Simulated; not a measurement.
Computed results, one entry a study.

```
! title: KBr (model cell, started as zinc blende): relaxing the cell for a phonon run
! method: DFT PBEsol, scalar-relativistic, plane waves, PAW
! program: unnamed code
! settings of one run: cutoff 420 eV, 8×8×8 k-mesh, fixed occupations
! cost: 3 runs, 11 s in all on 4 threads of Intel Xeon Platinum 8259CL at 2.50GHz (Skylake/Cascade Lake), shared host (the runs of this entry)
! notes: The structure was built from a prototype and need not be the compound’s stable phase. The starting cell was built on a prototype and not taken from a measurement, so the phase need not exist.
! space group after relaxation (within 0.01 Å): F-43m
! lattice constant a: 7.311 Å
! lattice constant b: 7.311 Å
! lattice constant c: 7.311 Å
! volume per atom: 48.8 Å³
! gap on the k-mesh: 4.34 eV
CELL_PARAMETERS angstrom
0.00000 3.65527 3.65527
3.65527 0.00000 3.65527
3.65527 3.65527 0.00000
ATOMIC_POSITIONS crystal
K 0.00000 0.00000 0.00000
Br 0.25000 0.25000 0.25000
```

[Logs are printed without paths, hosts, clocks, repeated set-up lines and the standing remarks that a program may print on its own settings, such as how far it seeks lower states.]

[Hosts, paths, dates, database ids (printed as entryN), source tags and the programs' standing remarks are cut or masked in the printed files.]
